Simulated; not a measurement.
# 1T-BiSeBr monolayer in a perpendicular field, part 2 of 2

Wanted: the out-of-plane response of the 1T-BiSeBr monolayer. A positive field points along +c.

Plane-wave DFT, PBE-D3(BJ), built-in PAW.

So far. Step 2 (Relaxing the slab): The lattice constant a goes from 4.220 to 4.122 Å.

**3. Atoms held, field 0, start network**

A sawtooth potential applies the field, turning back in the middle of the vacuum. With the dipole correction the typed value is the field outside the slab. The induced dipole is small, so the SCF threshold is tight.

The cell differs from the one that the last finished run ended in (c 37.005 → 21.501 Å).

input.yaml

```yaml
crystal:
  lattice:
    - [4.1220173356, 0.0, 0.0]
    - [-2.0610086678, 3.5697717275, 0.0]
    - [0.0, 0.0, 21.5013784956]
  atoms:
    - { symbol: Br, position: [0.6666666667, 0.3333333333, 0.4185778136] }
    - { symbol: Bi, position: [0.0, 0.0, 0.508222866] }
    - { symbol: Se, position: [0.3333333333, 0.6666666667, 0.5814221864] }
kpoints:
  mp_grid: { grid: [12, 12, 1] }
  band_path:
    path: [[0, 0, 0], [0.5, 0, 0], [0.33333333, 0.33333333, 0], [0, 0, 0]]
    npoints: 16
hamiltonian:
  xc: pbe
  dispersion: d3bj
scf:
  occupations: { method: fermi_dirac, width: 0.02585 }
  convergence: { dr2_threshold: 1.0e-10 }
efield:
  axis: 3
  dipole_correction: true
  ramp_position: 0.97
  ramp_width: 0.06
  amplitude: 0
output:
  dos: { projected: true, e_range: [-6, 5] }
  write_potential: true
  write_density: true
  volumetric_format: npy
  elf: true
```

Run with:

```
$ dft run input.yaml --threads 2 --pin off --max-ram 3072MiB --backend cpu --events-out ev --progress --plain --runs-dir out
```

Numbers of over 12 decimals in the logs are rounded to 6 here.

What it wrote:

```text
[...]
Crystal: 3 atoms, lattice volume = 316.385 Å³
Basis set: ecut = 420 eV, 6119 PW (Γ)
Bands: 23, of which v1, the nominal top of the filled ones, is band 19 counted from 1 (18 counted from 0)
Symmetry: 6 space group operations
[...]
k-points: 19 of 144 (time reversal used)
[...]
SCF iter   1: F=—  HF=-20651.218687 eV  |F-HF|=—  |Δ(HF+E_count)|=         —  Δρ=6.96e-4  dr2=2.97e-3  ethr=1.77e-3  p=0.034 e·Å  D=1.94e-2 V/Å  ΔV_dip=-0.42 eV  dr2_dipole=5.17e-4  V_vac-E_F(+/−)=5.31/5.72 eV  ⟨swp⟩=9.7  Hψ=2616  notcnv=0
efield: sawtooth ramp at fractional position 0.9700 (set: `efield.ramp_position`, or a place that a band, a saddle search or an elastic batch's reference lends), width 0.0600; the density the first Hamiltonian is built on has a dipole p = 0.034 e·Å; the dipole correction subtracts the counter field D = 1.94e-2 V/Å, which shifts the + side's vacuum level by -0.42 eV against the − side's; the planar-averaged density in the ramp window peaks in size at 2.6e-6 e/Å³
[...]
SCF iter   2: F=—  HF=-20651.220429 eV  |F-HF|=—  |Δ(HF+E_count)|=   1.74e-3  Δρ=6.18e-4  dr2=5.00e-3  ethr=7.82e-6  p=0.023 e·Å  D=1.32e-2 V/Å  ΔV_dip=-0.28 eV  dr2_dipole=1.11e-3  V_vac-E_F(+/−)=5.35/5.64 eV  ⟨swp⟩=3.0  Hψ=921  notcnv=0
[...]
SCF iter  10: F=-20651.220521 eV  HF=-20651.220521 eV  |F-HF|=4.73e-11  |Δ(HF+E_count)|=  8.11e-10  Δρ=6.32e-8  dr2=2.20e-11  ethr=1.00e-12  p=0.029 e·Å  D=1.68e-2 V/Å  ΔV_dip=-0.36 eV  dr2_dipole=5.20e-13  V_vac-E_F(+/−)=5.30/5.66 eV  ⟨swp⟩=4.2  Hψ=1296  notcnv=0
SCF 1 converged in 10 iterations: F = -20651.220521 eV  dr2 = 2.20e-11
[...]
NSCF: frozen V_eff on 49 k-points
efield: sawtooth ramp at fractional position 0.9700 (kept from the solve that this one continues, or follows in the run), width 0.0600; the density the first Hamiltonian is built on has a dipole p = 0.029 e·Å; the dipole correction subtracts the counter field D = 1.68e-2 V/Å, which shifts the + side's vacuum level by -0.36 eV against the − side's; the planar-averaged density in the ramp window peaks in size at 1.9e-6 e/Å³
WARN: The output density's exchange-correlation potential varies sharply where the density is thin. Do not read a vacuum level from v_tot or v_xc, or from such a field of the output density. On a cell that repeats whose density bears no net charge and no dipole along the vacuum's axis use v_es (v_loc + v_h of the components); under efield.dipole_correction with no amplitude use v_es + v_field, which holds any externa [...]
SCF converged after 10 iterations
Free energy (F): -20651.220521 eV
[...]
Internal energy: -20651.220521 eV  (E = F + TS)
E sigma→0 (E₀):  -20651.220521 eV
Fermi energy:    -1.868579 eV
Dipole field:    D = 0.016756 V/Å  (p = 0.029298 e·Å, saw-weighted, corrected)
Work function:   Φ+ = 5.2950 eV   Φ− = 5.6553 eV
Levels:          The Fermi level and band energies are counted from a zero that moves with the ramp; work functions are not
[...]
--- Band table (eV; the first three rows and the last of 19) ---
  k-point 0: bands = [... 15 lower, -4.0719, -3.3960, -3.3960, -3.0929, -1.0670, 0.2131, 0.2131, 2.9441]
  k-point 1: bands = [... 15 lower, -4.1678, -3.7270, -3.4210, -2.8517, -0.7558, 0.1483, 0.3185, 3.0609]
  k-point 2: bands = [... 15 lower, -4.4049, -3.9967, -3.4887, -2.7540, -0.4186, 0.4082, 0.5660, 3.2827]
  k-point 18: bands = [... 15 lower, -5.8666, -4.1721, -3.9491, -3.1585, 0.5992, 1.0153, 1.6463, 4.9698]
```

The job ended after 28 s (2 threads of Intel Xeon at 2.50GHz (Skylake/Cascade Lake), shared host; peak memory 0.61 GiB; 54 s of CPU time).

This step gave:

```yaml
gap_on_the_k_mesh: 1.663 eV
dipole_along_the_normal: 0.02930 e·Å
gap_along_the_path: 1.654 eV
smallest_direct_gap_along_the_path: 2.015 eV
step_between_the_vacuum_levels: -0.3603 eV
ionisation_energy_upper_face: 6.148 eV
electron_affinity_upper_face: 4.493 eV
ionisation_energy_lower_face: 6.508 eV
gap_the_smaller_of_path_and_mesh: 1.654 eV
```

Running mean over a fixed 2.5 Å (it still follows the layers) of the planar mean; the ramp of the sawtooth is left out. Electron's electrostatic potential energy less the Fermi level against z:

```
z (Å)  electron's electrostatic potential energy less the Fermi level (eV)
  3.0                                                                 5.66
  3.5                                                                 5.66
  4.0                                                                 5.66
  4.5                                                                 5.66
  5.0                                                                 5.65
  5.5                                                                 5.65
  6.0                                                                 5.64
  6.5                                                                 5.56
  7.0                                                                 5.20
  7.5                                                                 3.67
  8.0                                                                 1.32
  8.5                                                               -0.441
  9.0                                                                -1.83
  9.5                                                                -4.34
 10.0                                                                -6.45
 10.5                                                                -6.60
 11.0                                                                -6.56
 11.5                                                                -6.64
 12.0                                                                -5.05
 12.5                                                                -1.98
 13.0                                                                0.459
 13.5                                                                 2.19
 14.0                                                                 3.62
 14.5                                                                 4.73
 15.0                                                                 5.17
 15.5                                                                 5.27
 16.0                                                                 5.29
 16.5                                                                 5.29
 17.0                                                                 5.29
 17.5                                                                 5.29
 18.0                                                                 5.30
 18.5                                                                 5.30
```

The density of states has structure finer than the step of the table below, so its rows give means over 0.25 eV, whole bins alone (the curve runs from -6 to 2.79 eV). Peaks (eV: height): -2.330: 9.36, -2.140: 10.0, -2.060: 11.2, -1.950: 12.5, -1.290: 4.57, -0.900: 4.55, 2.680: 7.28.

Table of density of states by energy, zero at the Fermi level of the run, which the smearing sets inside the gap; means over each step:

```csv
energy (eV),density of states (states/eV a cell)
-5.00,0
-4.75,1.63
-4.50,2.46
-4.25,1.82
-4.00,2.27
-3.75,2.63
-3.50,3.83
-3.25,3.52
-3.00,2.24
-2.75,1.79
-2.50,1.55
-2.25,6.21
-2.00,7.27
-1.75,2.80
-1.50,2.10
-1.25,3.04
-1.00,2.62
-0.75,0.182
-0.50,0
-0.25,0
0.00,0
0.25,0
0.50,0
0.75,0.00998
1.00,0.168
1.25,0.317
1.50,0.819
1.75,2.36
2.00,2.23
2.25,2.80
2.50,2.61
```

Projected DOS per atom over height of the atomic layer and energy from the Fermi level. Layers: Br Bi Se from below.

Values in states/eV, 22 rows by 3 columns, each cell a mean:
```
0.45 2.47 1.17
0.30 1.75 0.68
0.29 1.33 0.48
0.07 0.42 0.10
0.02 0.12 0.02
0.00 0.00 0.00
0.00 0.00 0.00
0.00 0.00 0.00
0.00 0.00 0.00
0.58 0.33 1.27
0.92 0.39 1.44
1.84 0.21 2.10
3.12 0.24 2.60
0.95 0.25 0.33
1.29 0.52 0.48
1.88 1.01 0.86
1.13 0.83 0.62
0.74 0.71 0.53
0.77 0.93 0.65
0.04 0.05 0.03
0.00 0.00 0.00
0.00 0.00 0.00
```
Columns: height of the atomic layer (Å) from 9 to 12.5 (not evenly spaced); rows upwards: energy from the Fermi level (eV) from -5.96 to 2.77.

The electronic bands at the labelled points (eV, zero at the Fermi level of the run, which the smearing sets inside the gap):

| point | band 16 | band 17 | band 18 | band 19 | band 20 | band 21 | band 22 | band 23 |
| --- | --- | --- | --- | --- | --- | --- | --- | --- |
| Γ | -2.20 | -1.53 | -1.53 | -1.22 | 0.80 | 2.08 | 2.08 | 4.81 |
| halfway | -2.82 | -2.15 | -1.71 | -1.10 | 1.58 | 2.69 | 2.81 | 5.35 |
| M | -3.28 | -2.20 | -1.88 | -1.68 | 1.73 | 2.97 | 3.10 | 4.99 |
| halfway | -3.54 | -2.24 | -2.09 | -1.36 | 2.39 | 2.66 | 3.26 | 5.59 |
| K | -4.00 | -2.30 | -2.08 | -1.29 | 2.47 | 2.88 | 3.51 | 6.84 |
| halfway | -2.80 | -2.20 | -1.96 | -0.97 | 2.11 | 2.38 | 2.95 | 5.59 |
| Γ | -2.20 | -1.53 | -1.53 | -1.22 | 0.80 | 2.08 | 2.08 | 4.81 |

The electronic bands as a text plot (rows in eV, shown from -4.8 to 4.8 only):

```
    4.6 |+                                                      +
    4.2 |
    3.8 |
    3.4 |                         ++++++++++++++
    3.0 |          +++++++++++++++     ++++++   +++++++
    2.6 |       +++++            +++++++++++++++++++   +++++
    2.2 |+++++++                 +++            ++++++++++  +++++
    1.8 |           +++++++++++++                     +++++++
    1.4 |    +++++++                                      +++
    1.0 |++++                                                ++++
    0.6 |
    0.2 |
   -0.2 |
   -0.6 |
   -1.0 | **********                           *****************
   -1.4 |*******    ******     ****************             *****
   -1.8 |  **   *****************            *******************
   -2.2 |**************************************  ******     *****
   -2.6 |***********                           **   *************
   -3.0 |   *** **********                       ***     ****
   -3.4 |      **    ****************        ****     ****
   -3.8 |        ***            *************      ****
   -4.2 |           **               ***************
   -4.6 |             *************************
         Γ                   M           K                      Γ
```

Valence density in the ca plane at fractional y = 0.000, with atoms of Bi within 0.2 Å of it. It is the smooth field of the valence electrons, not physical close to the nuclei.

Ten steps, logarithmic in the rise over the least value, from '0' (0.0 e/Å³) to '9' (7.5 e/Å³), each cell a mean:
```
00000000000000000000125799863100000000000000
00000000000000000000123678642110000000000000
00000000000000000011122344432211000000000000
00000000000000000122222222222221000000000000
00000000000000000123322111223322100000000000
00000000000000000123322111223322100000000000
00000000000000000122222112222221100000000000
00000000000000000112222233322211000000000000
00000000000000000001123466532110000000000000
00000000000000000000124789853100000000000000
00000000000000000000125899963100000000000000
```
Columns run along c (16.0 Å, from fractional 0.09 to 0.84 of the cell), rows up along a (4.1 Å). Atoms in or near the plane, at fractional coordinates: Bi at (0.51, 0.00).

Electrostatic potential energy in the ca plane at fractional y = 0.000, with atoms of Bi within 0.2 Å of it. With pseudopotentials it is smooth inside the atoms' cores, unlike the true potential.

Ten even steps from '0' (-39 eV) to '9' (4 eV), each cell a mean:
```
99999999999999998500002689999999999999999999
99999999999999998730015799999999999999999999
99999999999999999875567899999999999999999999
99999999999999999988888899999999999999999999
99999999999999889999999888999999999999999999
99999999999999889999999888999999999999999999
99999999999999999998888889999999999999999999
99999999999999999887778899999999999999999999
99999999999999998752136899999999999999999999
99999999999999998610003789999999999999999999
99999999999999998500001689999999999999999999
```
Columns run along c (16.0 Å, from fractional 0.17 to 0.92 of the cell; values clipped at the 3rd and 97th percentile), rows up along a (4.1 Å). Atoms in or near the plane, at fractional coordinates: Bi at (0.51, 0.00).

ELF in the ca plane at fractional y = 0.000, with atoms of Bi within 0.2 Å of it. It is the smooth field of the valence electrons, not physical close to the nuclei.

Ten even steps from '0' (0.00) to '9' (0.79), each cell a mean:
```
00000000000000000000135411353100000000000000
00000000000000000001124554543211000000000000
00000000000000001244322454434443210000000000
00000000000000013678752223356776421000000000
00000000000000125799974111368888642000000000
00000000000000135899984101468888742000000000
00000000000000024789863112357887531000000000
00000000000000012466532344345665310000000000
00000000000000000122123555433322100000000000
00000000000000000000135532443110000000000000
00000000000000000000145413253100000000000000
```
Columns run along c (16.0 Å, from fractional 0.09 to 0.84 of the cell), rows up along a (4.1 Å). Atoms in or near the plane, at fractional coordinates: Bi at (0.51, 0.00).

The gap is 1.65 eV, with the valence edge 6.15 eV and the conduction edge 4.49 eV under the upper vacuum level. Spin-orbit coupling, left out in this run, matters for the bands of elements this heavy.

**4. Atoms held, field 0.1 V/Å**

Changes to input.yaml since step 3:

```diff
@@ -23,7 +23,6 @@
   dipole_correction: true
-  ramp_position: 0.97
-  ramp_width: 0.06
-  amplitude: 0
+  ramp_position: 0.9302
+  ramp_width: 0.1395
+  amplitude: 0.1
 output:
-  dos: { projected: true, e_range: [-6, 5] }
   write_potential: true
@@ -31,2 +30 @@
   volumetric_format: npy
-  elf: true
```

What it wrote:

```text
[...]
Crystal: 3 atoms, lattice volume = 316.385 Å³
Basis set: ecut = 420 eV, 6119 PW (Γ)
Bands: 23, of which v1, the nominal top of the filled ones, is band 19 counted from 1 (18 counted from 0)
Symmetry: 6 space group operations
[...]
k-points: 19 of 144 (time reversal used)
[...]
--- Band table (eV; the first three rows and the last of 19) ---
  k-point 0: bands = [... 15 lower, -4.0756, -3.3849, -3.3849, -3.0713, -1.0621, 0.2224, 0.2224, 2.9972]
  k-point 1: bands = [... 15 lower, -4.1701, -3.7155, -3.4114, -2.8364, -0.7493, 0.1574, 0.3279, 3.1276]
  k-point 2: bands = [... 15 lower, -4.4046, -3.9871, -3.4817, -2.7424, -0.4100, 0.4174, 0.5754, 3.3581]
  k-point 18: bands = [... 15 lower, -5.8642, -4.1740, -3.9404, -3.1533, 0.6092, 1.0272, 1.6555, 5.0110]
[key lines of the parts left out:]
SCF converged after 12 iterations
Free energy (F): -20651.225607 eV
Fermi energy:    -1.860235 eV
Dipole field:    D = 0.041418 V/Å  (p = 0.072417 e·Å, saw-weighted, corrected)
```

Wall time 28 s (2 threads); peak memory 0.58 GiB.

The dipole is 0.0724 e·Å, 0.0431 e·Å from its value without field, and the gap 1.648 eV.

**5. Atoms held, field -0.1 V/Å**

Changes to input.yaml since step 4:

```diff
@@ -25,3 +25,3 @@
   ramp_width: 0.1395
-  amplitude: 0.1
+  amplitude: -0.1
 output:
```

What it wrote:

```text
[...]
Crystal: 3 atoms, lattice volume = 316.385 Å³
Basis set: ecut = 420 eV, 6119 PW (Γ)
Bands: 23, of which v1, the nominal top of the filled ones, is band 19 counted from 1 (18 counted from 0)
Symmetry: 6 space group operations
[...]
k-points: 19 of 144 (time reversal used)
[...]
--- Band table (eV; the first three rows and the last of 19) ---
  k-point 0: bands = [... 15 lower, -4.0693, -3.4078, -3.4078, -3.1153, -1.0728, 0.2029, 0.2029, 2.7057]
  k-point 1: bands = [... 15 lower, -4.1667, -3.7391, -3.4313, -2.8679, -0.7632, 0.1382, 0.3084, 2.8072]
  k-point 2: bands = [... 15 lower, -4.4063, -4.0071, -3.4964, -2.7664, -0.4284, 0.3979, 0.5557, 3.0412]
  k-point 18: bands = [... 15 lower, -5.8699, -4.1710, -3.9586, -3.1646, 0.5884, 1.0025, 1.6362, 4.9201]
[key lines of the parts left out:]
SCF converged after 12 iterations
Free energy (F): -20651.219748 eV
Fermi energy:    -1.877770 eV
Dipole field:    D = -0.007922 V/Å  (p = -0.013851 e·Å, saw-weighted, corrected)
```

It took 28 s on 2 threads; peak memory 0.57 GiB.

The dipole is -0.0139 e·Å, -0.0431 e·Å from its value without field, and the gap 1.661 eV.

**6. Response, atoms held**

This step: plane-wave DFT, PBE-D3(BJ), built-in PAW; response to a field along the normal, atoms held.

The dipoles give the slope, and the difference of two potentials shows where the field is screened.

Numbers from this step:

| Quantity | Value |
| --- | --- |
| equivalent conductor thickness p/(ε₀AE) | 5.304 Å |
| distance between the outer atoms | 3.501 Å |

Table of dipole of the cell by applied field:

```csv
applied field (V/Å),dipole of the cell (e·Å)
-0.1000,-0.0139
0.0000,0.0293
0.1000,0.0724
```

Local field over the applied field, running mean. From the potentials at -0.1 and 0.1 V/Å; running mean over 2.5 Å. Table of local field over applied field by z:

| z (Å) | local field over applied field |
| --- | --- |
| 4.5 | 0.999 |
| 5.0 | 0.998 |
| 5.5 | 0.993 |
| 6.0 | 0.979 |
| 6.5 | 0.939 |
| 7.0 | 0.850 |
| 7.5 | 0.707 |
| 8.0 | 0.539 |
| 8.5 | 0.370 |
| 9.0 | 0.226 |
| 9.5 | 0.134 |
| 10.0 | 0.0893 |
| 10.5 | 0.0614 |
| 11.0 | 0.0485 |
| 11.5 | 0.0504 |
| 12.0 | 0.0789 |
| 12.5 | 0.165 |
| 13.0 | 0.315 |
| 13.5 | 0.492 |
| 14.0 | 0.666 |
| 14.5 | 0.818 |
| 15.0 | 0.919 |
| 15.5 | 0.969 |
| 16.0 | 0.989 |
| 16.5 | 0.996 |
| 17.0 | 0.999 |

Electrons, planar mean, per unit field. Table of induced electron density by z:

```csv
z (Å),induced electron density (e/Å³ per V/Å)
4.03,5.9e-7
4.33,1.3e-6
4.78,4.1e-6
5.08,9.0e-6
5.52,2.8e-5
5.82,5.8e-5
6.27,1.7e-4
6.57,3.3e-4
6.87,6.2e-4
7.32,0.00149
7.62,0.00242
8.06,0.00351
8.36,0.00292
8.81,0.00125
9.11,7.4e-4
9.41,5.2e-4
9.85,-2.2e-4
10.15,-2.2e-4
10.60,1.4e-4
10.90,6.4e-4
11.35,6.8e-4
11.65,-1.3e-5
12.09,-7.6e-4
12.39,-8.4e-4
12.69,-0.00135
13.14,-0.00268
13.44,-0.00340
13.89,-0.00265
14.18,-0.00176
14.63,-8.1e-4
14.93,-4.6e-4
15.23,-2.5e-4
15.68,-9.8e-5
15.98,-5.0e-5
16.42,-1.8e-5
16.72,-9.0e-6
17.17,-3.1e-6
17.47,-1.5e-6
```

The smaller of the gaps on the path and on the k-mesh, counted as 0 under 0.03 eV. Table of gap by applied field:

| applied field (V/Å) | gap (eV) |
| --- | --- |
| -0.1000 | 1.66 |
| 0.0000 | 1.65 |
| 0.1000 | 1.65 |

By hand: between -0.1 and 0.1 V/Å the dipole changes by 0.08627 e·Å, a slope of 0.4313 e·Å²/V. A perfect conductor of thickness t has p = ε₀AEt, so t = 180.95 × 0.4313 / 14.715 = 5.30 Å (e/ε₀ = 180.95 V·Å, A in Å²).

The induced dipole is that of a conductor 5.30 Å thick.

**7. Results**

```yaml
gap_without_field: 1.65 eV
ionisation_energy_upper_face: 6.15 eV
electron_affinity_upper_face: 4.49 eV
step_between_the_vacuum_levels: -0.360 eV
equivalent_conductor_thickness_atoms_held: 5.30 Å
```

The induced dipole equals that of a perfect conductor 5.30 Å thick, while the outer atoms lie 3.50 Å apart; an out-of-plane ε follows only once a thickness t is chosen, by 1 − 1/ε = 5.30 Å / t. The two faces differ: the vacuum level above lies 0.36 eV lower than the one below. The gap stays within 0.01 eV of 1.65 eV over the fields run, up to 0.1 V/Å in size. Semilocal functionals give gaps that are too small, and excitons are not included. Spin-orbit coupling is left out, which matters for the bands of elements this heavy.

[Logs are printed without paths, hosts, clocks, repeated set-up lines and the standing remarks that a program may print on its own settings, such as how far it seeks lower states.]

[Hosts, paths, dates, database ids (printed as entryN), source tags and the programs' standing remarks are cut or masked in the printed files.]

[Maps of the electrostatic potential energy from the program leave out the sawtooth potential of an applied field or a dipole correction, so their vacuum need not be flat; planar profiles and work functions include it.]

[The density of states shown here was stored with 400 of the rows of the run's finer table, so its peaks can read low, often by over a quarter, or be missed, and its means over a window can be off by a tenth or more.]
